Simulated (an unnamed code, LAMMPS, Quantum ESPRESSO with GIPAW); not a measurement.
# 29Si and 23Na NMR of a model of gallosilicate glass, part 2 of 3

LAMMPS, the unnamed code and Quantum ESPRESSO with GIPAW; PBE.

So far: A classical quench; Relaxing the model.

## 2. Relaxing the model (continued)

Level of this step: DFT, PBE, plane waves, PAW, scalar-relativistic, relaxation; PAW set soft_1 (unnamed code).

Relaxation path (22 of 49):

| step | energy less that of the first step (eV) | largest force component (eV/Å) | pressure (GPa) | volume (Å³) |
| --- | --- | --- | --- | --- |
| 1 | 0.0000 | 3.1635 | 8.45 | 521.28 |
| 3 | -3.8565 | 0.7627 | 0.76 | 544.87 |
| 6 | -4.4714 | 0.2273 | -0.02 | 561.92 |
| 8 | -4.5984 | 0.1862 | -0.05 | 566.98 |
| 10 | -4.6305 | 0.1014 | 0.03 | 568.30 |
| 12 | -4.6414 | 0.0697 | -0.04 | 568.82 |
| 15* | -4.8584 | 0.0273 | 0.55 | 568.08 |
| 17 | -4.9288 | 0.1705 | -0.13 | 585.19 |
| 19 | -5.0129 | 0.1242 | -0.16 | 585.57 |
| 22 | -5.1603 | 0.1890 | -0.02 | 580.45 |
| 24 | -5.1880 | 0.2119 | -0.07 | 580.20 |
| 26 | -5.2229 | 0.1414 | 0.00 | 579.56 |
| 28 | -5.2309 | 0.0879 | -0.02 | 579.70 |
| 31 | -5.2346 | 0.0487 | 0.01 | 581.53 |
| 33* | -5.3713 | 0.0379 | 0.26 | 581.56 |
| 35 | -5.3997 | 0.0490 | 0.01 | 585.14 |
| 38 | -5.4086 | 0.0600 | -0.01 | 585.48 |
| 40 | -5.4144 | 0.0781 | -0.02 | 585.15 |
| 42 | -5.4276 | 0.1322 | -0.11 | 583.90 |
| 44 | -5.4389 | 0.1008 | 0.02 | 582.33 |
| 47 | -5.4428 | 0.0242 | 0.01 | 582.46 |
| 49* | -5.4586 | 0.0275 | 0.06 | 582.16 |

Relaxation steps marked * repeat the geometry before them on a plane-wave basis chosen anew for their cell, so energy and pressure can jump there. Other such steps can lie between the rows shown. Relaxation steps 9, 24, 29, 34, 37, 43, 46 were tried and not accepted.

| cell as run | before | after | change |
| --- | --- | --- | --- |
| a (Å) | 8.048 | 7.363 | -8.5 % |
| b (Å) | 8.048 | 8.638 | +7.3 % |
| c (Å) | 8.048 | 9.393 | +16.7 % |
| α (°) | 90.00 | 77.87 | -13.5 % |
| β (°) | 90.00 | 86.83 | -3.5 % |
| γ (°) | 90.00 | 92.72 | +3.0 % |
| volume (Å³/atom) | 14.89 | 16.63 | +11.7 % |

The atoms that moved most (Å, as changes of fractional coordinates times the final cell):

| atom | dx | dy | dz | length |
| --- | --- | --- | --- | --- |
| Na18 | 1.364 | -0.294 | 1.274 | 1.890 |
| K12 | -0.768 | -1.037 | -0.910 | 1.579 |
| K10 | -1.121 | 0.906 | 0.103 | 1.445 |
| K8 | 0.446 | -0.884 | -0.739 | 1.235 |
| Na17 | -0.221 | 0.277 | 1.083 | 1.140 |
| K9 | 0.487 | 0.347 | 0.822 | 1.017 |
| O27 | -0.148 | -0.563 | -0.644 | 0.868 |
| Na16 | -0.120 | -0.755 | -0.301 | 0.822 |

The relaxed structure:

```xyz
35
Lattice="7.3563 -0.2041 0.2410 -0.2041 8.5830 0.9539 0.2410 0.9539 9.3417" Properties=species:S:1:pos:R:3 pbc="T T T"
Si    6.0028    7.2029    7.6483
Si    7.2907    4.1733    8.1914
Si    0.0688    9.1362    5.1424
Si    3.7019    4.5003    3.7303
Ga    2.0288    2.6437    6.0505
Ga    2.0763    7.3637    2.8810
K     2.0584    6.6773    6.4178
K     6.1725    0.9561    1.1500
K     5.1903    1.5377    6.1783
K     3.2987    3.0927    9.3074
K     0.2471    4.4395    4.0539
K     5.9590    5.1160    1.4007
Na    4.9787    4.7114    6.3413
Na    3.6086    8.6281    9.6565
Na    4.8087    7.3235    4.3703
Na    0.8365    0.3160    7.9885
Na    2.0457    5.6426   10.5058
Na    3.1118    1.5529    3.1865
O     3.4703    3.6958    2.3211
O     7.1677    8.1516    6.8618
O     3.4329    3.4706    5.0533
O     0.4321    3.2911    0.0507
O     1.0772    1.9531    4.5707
O     2.6729    1.4928    7.2714
O     1.1926    6.8028    1.3842
O     6.9007    5.8166    7.9502
O     5.7109    7.9943    9.0339
O     1.1284    8.1936    4.3178
O     2.6063    5.7643    3.8740
O     5.2139    5.0685    3.9512
O     6.0238    9.2456    4.6742
O     0.9960    4.1022    6.6803
O     4.7012    6.9061    6.7467
O     5.9029    3.3405    8.0330
O     3.4959    8.4892    2.5606
```

## 3. Field gradients

Quadrupolar couplings follow from the ground-state density, with its shape near the nuclei restored by PAW, so they come from a single point.

This step: DFT, PBE, plane waves, PAW, scalar-relativistic, field gradients; PAW set soft_1, on the relaxed atoms.

input.yaml

```yaml
crystal:
  lattice:
    - [7.35634592, -0.20412968, 0.24098849]
    - [-0.20412968, 8.58304236, 0.95389058]
    - [0.24098849, 0.95389058, 9.34166017]
  atoms:
    - { symbol: Si, position: [0.81408101, 0.77874642, 0.71821294] }
    - { symbol: Si, position: [0.97621596, 0.41955005, 0.80884468] }
[... 27 atom lines left out ...]
    - { symbol: O, position: [0.71319898, 0.5689767, 0.34646366] }
    - { symbol: O, position: [0.83600236, 1.05584347, 0.37097658] }
    - { symbol: O, position: [0.12471403, 0.40640485, 0.67038948] }
    - { symbol: O, position: [0.63926113, 0.74989897, 0.6291512] }
    - { symbol: O, position: [0.78481022, 0.31815326, 0.80717333] }
    - { symbol: O, position: [0.49722678, 0.98300642, 0.16089836] }
  symmetry: { detect: false }
kpoints:
  mp_grid: { grid: [2, 2, 2] }
scf:
  occupations: { method: fixed }
hamiltonian:
  xc: pbe
  pseudopotentials: { kind: paw, frozen_core: stored, paw: { folder: soft_1 } }
output:
  forces: true
  stress: true
  efg:
    quadrupole_moments_barn: { Ga: 0.107, K: 0.0603, Na: 0.104, O: -0.02558 }
  write_density: true
  write_potential: true
  elf: true
  volumetric_format: npy
```

Started as:

```bash
> dft run input.yaml --threads 4 --pin off --max-ram 14336MiB --backend cpu --events-out ev --progress --plain --runs-dir out
```

Numbers of over 12 decimals in the logs are rounded to 6 here.

Log:

```text
[... set-up, SCF cycles and energies left out ...]
--- PAW observables at the nuclei: V_zz in 10²¹ V/m², potentials from the cell's mean, atoms counted from 1 ---
  atom   1  Si V_zz =    -3.907014   η = 0.7023   by run symmetry: not_imposed
            electrostatic potential = -1355.282762 V   contact ρ = none
  atom   2  Si V_zz =    +3.746418   η = 0.9714   by run symmetry: not_imposed
            electrostatic potential = -1355.390467 V   contact ρ = none
  atom   3  Si V_zz =    -3.301733   η = 0.6525   by run symmetry: not_imposed
            electrostatic potential = -1355.292684 V   contact ρ = none
  atom   4  Si V_zz =    -2.742452   η = 0.6798   by run symmetry: not_imposed
            electrostatic potential = -1355.634244 V   contact ρ = none
  atom   5  Ga V_zz =    -7.693142   η = 0.4221   by run symmetry: not_imposed   C_q = -19.9041 MHz
            electrostatic potential = -4127.467682 V   contact ρ = none
  atom   6  Ga V_zz =    -8.561541   η = 0.8509   by run symmetry: not_imposed   C_q = -22.1508 MHz
            electrostatic potential = -4127.981627 V   contact ρ = none
  atom   7  K  V_zz =    -1.887746   η = 0.4736   by run symmetry: not_imposed   C_q = -2.7524 MHz
            electrostatic potential = -2063.867041 V   contact ρ = none
  atom   8  K  V_zz =    +4.420372   η = 0.7552   by run symmetry: not_imposed   C_q = +6.4451 MHz
            electrostatic potential = -2063.816157 V   contact ρ = none
  atom   9  K  V_zz =    -2.103484   η = 0.7231   by run symmetry: not_imposed   C_q = -3.0670 MHz
            electrostatic potential = -2064.024234 V   contact ρ = none
  atom  10  K  V_zz =    +2.141847   η = 0.9362   by run symmetry: not_imposed   C_q = +3.1229 MHz
            electrostatic potential = -2063.624934 V   contact ρ = none
  atom  11  K  V_zz =    +3.734723   η = 0.9764   by run symmetry: not_imposed   C_q = +5.4454 MHz
            electrostatic potential = -2063.594606 V   contact ρ = none
  atom  12  K  V_zz =    -3.447115   η = 0.4172   by run symmetry: not_imposed   C_q = -5.0261 MHz
            electrostatic potential = -2063.930264 V   contact ρ = none
  atom  13  Na V_zz =    +2.244068   η = 0.1400   by run symmetry: not_imposed   C_q = +5.6432 MHz
            electrostatic potential = -977.013878 V   contact ρ = none
  atom  14  Na V_zz =    +1.847717   η = 0.5456   by run symmetry: not_imposed   C_q = +4.6465 MHz
            electrostatic potential = -977.081341 V   contact ρ = none
  atom  15  Na V_zz =    +1.944490   η = 0.7562   by run symmetry: not_imposed   C_q = +4.8898 MHz
            electrostatic potential = -977.503873 V   contact ρ = none
  atom  16  Na V_zz =    +2.861729   η = 0.2809   by run symmetry: not_imposed   C_q = +7.1964 MHz
            electrostatic potential = -977.123506 V   contact ρ = none
  atom  17  Na V_zz =    +3.477133   η = 0.1627   by run symmetry: not_imposed   C_q = +8.7440 MHz
            electrostatic potential = -976.993488 V   contact ρ = none
  atom  18  Na V_zz =    +2.057527   η = 0.7012   by run symmetry: not_imposed   C_q = +5.1741 MHz
            electrostatic potential = -976.870556 V   contact ρ = none
  atom  19  O  V_zz =    +4.751741   η = 0.2022   by run symmetry: not_imposed   C_q = -2.9391 MHz
            electrostatic potential = -620.105568 V   contact ρ = none
  atom  20  O  V_zz =    +8.496854   η = 0.3088   by run symmetry: not_imposed   C_q = -5.2555 MHz
            electrostatic potential = -618.815413 V   contact ρ = none
  atom  21  O  V_zz =    +8.302535   η = 0.1593   by run symmetry: not_imposed   C_q = -5.1353 MHz
            electrostatic potential = -619.198938 V   contact ρ = none
  atom  22  O  V_zz =    +4.758760   η = 0.0485   by run symmetry: not_imposed   C_q = -2.9434 MHz
            electrostatic potential = -620.129545 V   contact ρ = none
  atom  23  O  V_zz =    +8.134154   η = 0.3240   by run symmetry: not_imposed   C_q = -5.0312 MHz
            electrostatic potential = -619.204216 V   contact ρ = none
  atom  24  O  V_zz =    +8.689572   η = 0.0570   by run symmetry: not_imposed   C_q = -5.3747 MHz
            electrostatic potential = -620.199744 V   contact ρ = none
  atom  25  O  V_zz =    +6.945644   η = 0.2343   by run symmetry: not_imposed   C_q = -4.2960 MHz
[...]
atom  26  O  V_zz =    +9.511691   η = 0.0618   by run symmetry: not_imposed   C_q = -5.8832 MHz
[...]
atom  27  O  V_zz =    +4.769043   η = 0.1247   by run symmetry: not_imposed   C_q = -2.9498 MHz
[...]
atom  28  O  V_zz =    +8.913210   η = 0.0915   by run symmetry: not_imposed   C_q = -5.5130 MHz
            electrostatic potential = -619.338475 V   contact ρ = none
  atom  29  O  V_zz =    +7.976004   η = 0.2307   by run symmetry: not_imposed   C_q = -4.9333 MHz
            electrostatic potential = -619.456277 V   contact ρ = none
  atom  30  O  V_zz =    +4.708131   η = 0.2041   by run symmetry: not_imposed   C_q = -2.9121 MHz
            electrostatic potential = -620.349923 V   contact ρ = none
  atom  31  O  V_zz =    +4.713856   η = 0.1107   by run symmetry: not_imposed   C_q = -2.9156 MHz
            electrostatic potential = -620.418223 V   contact ρ = none
  atom  32  O  V_zz =    +8.391134   η = 0.3339   by run symmetry: not_imposed   C_q = -5.1901 MHz
            electrostatic potential = -619.146433 V   contact ρ = none
  atom  33  O  V_zz =    +4.567943   η = 0.3046   by run symmetry: not_imposed   C_q = -2.8254 MHz
            electrostatic potential = -620.106178 V   contact ρ = none
  atom  34  O  V_zz =    +4.530384   η = 0.1281   by run symmetry: not_imposed   C_q = -2.8021 MHz
            electrostatic potential = -620.203812 V   contact ρ = none
  atom  35  O  V_zz =    +6.812057   η = 0.1025   by run symmetry: not_imposed   C_q = -4.2134 MHz
            electrostatic potential = -620.473718 V   contact ρ = none
--- Band table (eV; the first three rows and the last of 8) ---
[...]
```

Wall time 30 s (4 threads of Arm Neoverse V1, shared host); peak memory 2.2 GiB; 1.9 min of CPU time.

The largest coupling is 22.2 MHz, on Ga6 (Ga[4]).

ELF in the ab plane at fractional z = 0.611, with atoms of Ga and K and Na and O within 0.2 Å of it. It is the smooth field of the valence electrons, not physical close to the nuclei.

Ten even steps from '0' (0.01) to '9' (0.87), each cell a mean:
```
985100000000000001689
797300000000111003785
797200110013555313785
984025652026888633688
741179995028988862467
100699998128967873222
002898799228988863110
001799998116998741111
100489996003543210122
000025541000012100011
012210000000356520000
257862000000553540000
589985100100554630001
799985101320155410002
689873112452001000002
467631112454100000001
133210012332000000000
001100011110024430000
011100011100389984000
112211121101899997200
012211222103998898200
001111122103999996100
200000122102799972012
741000011000356520267
```
Columns run along a (7.4 Å), rows up along b (8.6 Å). Atoms in or near the plane, at fractional coordinates: Ga at (0.26, 0.25), K at (0.28, 0.72), K at (0.69, 0.13), Na at (0.67, 0.50), O at (0.98, 0.90), O at (0.64, 0.75).

Valence density in the ab plane at fractional z = 0.611, with atoms of Ga and K and Na and O within 0.2 Å of it. It is the smooth field of the valence electrons, not physical close to the nuclei.

Ten steps, logarithmic in the rise over the least value, from '0' (0 e/Å³) to '9' (30 e/Å³), each cell a mean:
```
431000000000000000134
641000000000000001256
641000000000011001256
421001110000222211234
110023331001455321112
000145542012566421000
000245553102465310000
000245542001233210000
000123331000111000000
000011110000011100000
000000000000156410000
011110000000378720000
123321000000378610000
134421000000134200000
123321000000000000000
012222211110000000000
001146631100000000000
000269941000001100000
000269841000123320000
000134421000245531000
000011110001355542000
000000000000245541000
000000000000134320000
110000000000011100012
```
Columns run along a (7.4 Å), rows up along b (8.6 Å). Atoms in or near the plane, at fractional coordinates: Ga at (0.26, 0.25), K at (0.28, 0.72), K at (0.69, 0.13), Na at (0.67, 0.50), O at (0.98, 0.90), O at (0.64, 0.75).

## 4. The SCF step for GIPAW

The magnetic response is built on the occupied wave functions of its own program, converged tightly since errors pass straight into the currents. One k-point at (¼, ¼, ¼) stands for the zone, which converges faster than Γ at the same cost.

A patched development version of Quantum ESPRESSO. The PAW files were made with ld1.x from the pslibrary 1.0.0 recipes, with GIPAW reconstruction switched on.

scf.in

```
&control
  calculation = 'scf'
  prefix = 'x'
  outdir = './tmp/'
  pseudo_dir = './'
/
&system
  ibrav = 0
  nat = 35
  ntyp = 5
  ecutwfc = 70
  ecutrho = 420
  nbnd = 126
  nosym = .true.
/
&electrons
  conv_thr = 1.0d-09
  mixing_beta = 0.7
  electron_maxstep = 100
/
ATOMIC_SPECIES
  Si 28.085 Si.pbe-n-kjpaw_psl.1.0.0-gipaw.UPF
  Ga 69.723 Ga.pbe-dn-kjpaw_psl.1.0.0-gipaw.UPF
  K 39.098 K.pbe-spn-kjpaw_psl.1.0.0-gipaw.UPF
  Na 22.990 Na.pbe-spn-kjpaw_psl.1.0.0-gipaw.UPF
  O 15.999 O.pbe-n-kjpaw_psl.1.0.0-gipaw.UPF
CELL_PARAMETERS angstrom
  7.35634592 -0.20412968 0.24098849
  -0.20412968 8.58304236 0.95389058
  0.24098849 0.95389058 9.34166017
ATOMIC_POSITIONS crystal
  Si 0.81408101 0.77874642 0.71821294
  Si 0.97621596 0.41955005 0.80884468
  Si 0.02290742 1.01539780 0.44620802
  Si 0.50608718 0.49909649 0.33529528
  Ga 0.26243853 0.24581000 0.61582084
  Ga 0.29855104 0.84116155 0.21481343
  K 0.27984359 0.71721217 0.60655625
  K 0.83952268 0.12146143 0.08904805
  K 0.68837168 0.12542141 0.63080870
  K 0.42434653 0.26390342 0.95843436
  K 0.03417637 0.47531787 0.38454291
  K 0.82474629 0.60827431 0.06655363
  Na 0.67057047 0.49698721 0.61077507
  Na 0.48550479 0.91367005 0.92788505
  Na 0.66467909 0.82837513 0.36609528
  Na 0.08400774 -0.05662039 0.85876354
  Na 0.25842635 0.54550484 1.06225350
  Na 0.41704087 0.15590622 0.31442455
  O 0.47707817 0.42046492 0.19323001
  O 0.97924226 0.90445646 0.61692306
  O 0.46053867 0.36060238 0.49223824
  O 0.07072017 0.38914542 -0.03613256
  O 0.13607493 0.17883182 0.46751398
  O 0.34116713 0.09761284 0.75961837
  O 0.18197625 0.78993775 0.06282384
  O 0.93008308 0.61486396 0.76427052
  O 0.77184916 0.85420053 0.85991640
  O 0.16693926 0.91812328 0.36415274
  O 0.36098181 0.64240899 0.33979370
  O 0.71319898 0.56897670 0.34646366
  O 0.83600236 1.05584347 0.37097658
  O 0.12471403 0.40640485 0.67038948
  O 0.63926113 0.74989897 0.62915120
  O 0.78481022 0.31815326 0.80717333
  O 0.49722678 0.98300642 0.16089836
K_POINTS crystal
  1
  0.25 0.25 0.25 1
```

Started as:

```bash
> mpirun -np 4 pw.x -in scf.in > scf.out
```

Log:

```text
[...]
as large as its charge; the limit is 4.5
     Functions over the limit replaced by smooth ones with the moment of the charge, as mend_augmentation asks: 1
     This moves results (see INPUT_PW). Waves and levels in the save fit builds from 8.0dev_s219 on

     bravais-lattice index     =            0
     lattice parameter (alat)  =      13.9143  a.u.
     unit-cell volume          =    3928.5811 (a.u.)^3
     number of atoms/cell      =           35
     number of atomic types    =            5
     number of electrons       =       252.00
     number of Kohn-Sham states=          126
     kinetic-energy cutoff     =      70.0000  Ry
     charge density cutoff     =     420.0000  Ry
     scf convergence threshold =      1.0E-09
     mixing beta               =       0.7000
     number of iterations used =            8  plain     mixing
     Exchange-correlation= SLA-PW-PBX-PBC
                           (   1   4   3   4   0   0   0)
[...]
Si                4.00    28.08500     Si( 1.00)
     Ga               13.00    69.72300     Ga( 1.00)
     K                 9.00    39.09800     K ( 1.00)
     Na                9.00    22.99000     Na( 1.00)
     O                 6.00    15.99900     O ( 1.00)

     No symmetry found
[...]
number of k points=     1
[...]
Dense  grid:   571061 G-vectors     FFT dimensions: (  96, 108, 120)

     Smooth grid:   310837 G-vectors     FFT dimensions: (  75,  90,  96)

     Check: negative core charge=   -0.000001

     Initial potential from superposition of free atoms

     starting charge     251.8411, renormalised to     252.0000
     Starting wfcs are  180 randomized atomic wfcs

     Self-consistent Calculation

     iteration #  1     ecut=    70.00 Ry     beta= 0.70
     Davidson diagonalization with overlap
     ethr =  1.00E-02,  avg # of iterations =  2.0

     total energy              =   -2780.87561042 Ry
     estimated scf accuracy    <      10.86465520 Ry

     iteration #  2     ecut=    70.00 Ry     beta= 0.70
     Davidson diagonalization with overlap
     ethr =  4.31E-03,  avg # of iterations =  6.0

     total energy              =   -2785.19365495 Ry
     estimated scf accuracy    <      14.11709082 Ry

     iteration #  3     ecut=    70.00 Ry     beta= 0.70
     Davidson diagonalization with overlap
     ethr =  4.31E-03,  avg # of iterations =  3.0

     total energy              =   -2784.74717406 Ry
     estimated scf accuracy    <       3.06321287 Ry

     iteration #  4     ecut=    70.00 Ry     beta= 0.70
     Davidson diagonalization with overlap
     ethr =  1.22E-03,  avg # of iterations =  6.0

     total energy              =   -2787.34908859 Ry
     estimated scf accuracy    <       2.13416005 Ry

     iteration #  5     ecut=    70.00 Ry     beta= 0.70
     Davidson diagonalization with overlap
     ethr =  8.47E-04,  avg # of iterations =  2.0

     total energy              =   -2786.83672193 Ry
     estimated scf accuracy    <       0.94618964 Ry

     iteration #  6     ecut=    70.00 Ry     beta= 0.70
     Davidson diagonalization with overlap
     ethr =  3.75E-04,  avg # of iterations = 11.0

     total energy              =   -2787.29331910 Ry
     estimated scf accuracy    <       1.09808936 Ry

[...]
c_bands:  1 eigenvalues not converged
[...]
total energy              =   -2787.54410511 Ry
[...]
iteration # 56     ecut=    70.00 Ry     beta= 0.70
     Davidson diagonalization with overlap
     ethr =  2.52E-12,  avg # of iterations = 18.0

     total energy              =   -2787.54410512 Ry
     estimated scf accuracy    <       0.00000003 Ry

     iteration # 57     ecut=    70.00 Ry     beta= 0.70
     Davidson diagonalization with overlap
     ethr =  2.52E-12,  avg # of iterations =  6.0

     total energy              =   -2787.54410512 Ry
     estimated scf accuracy    <       0.00000001 Ry

     iteration # 58     ecut=    70.00 Ry     beta= 0.70
     Davidson diagonalization with overlap
     ethr =  2.52E-12,  avg # of iterations =  5.0

     End of self-consistent calculation
     [one-electron energies left out]

!    total energy              =   -2787.54410512 Ry
     total all-electron energy =    -21832.796895 Ry
     estimated scf accuracy    <          4.1E-10 Ry

     The total energy is the sum of the following terms:
     one-electron contribution =   -1212.03433069 Ry
     hartree contribution      =     748.09060904 Ry
     xc contribution           =    -387.20500487 Ry
     ewald contribution        =    -983.29117192 Ry
     one-center paw contrib.   =    -953.10420667 Ry

     convergence has been achieved in  58 iterations
[...]
JOB DONE.
```

(Continued in part 3 of 3.)

[Banner, clock, file and message-heading lines were taken out of the pw.x and gipaw.x logs.]

[Logs are printed without paths, hosts, clocks, repeated set-up lines and the standing remarks that a program may print on its own settings, such as how far it seeks lower states.]

[Hosts, paths, dates, database ids (printed as entryN), source tags and the programs' standing remarks are cut or masked in the printed files.]

[Where a shifted k mesh is named, it is that of the shielding runs; field gradients and relaxations by the unnamed code can have run on the unshifted mesh.]

[This study's Quantum ESPRESSO runs used a patched development version (8.0dev).]
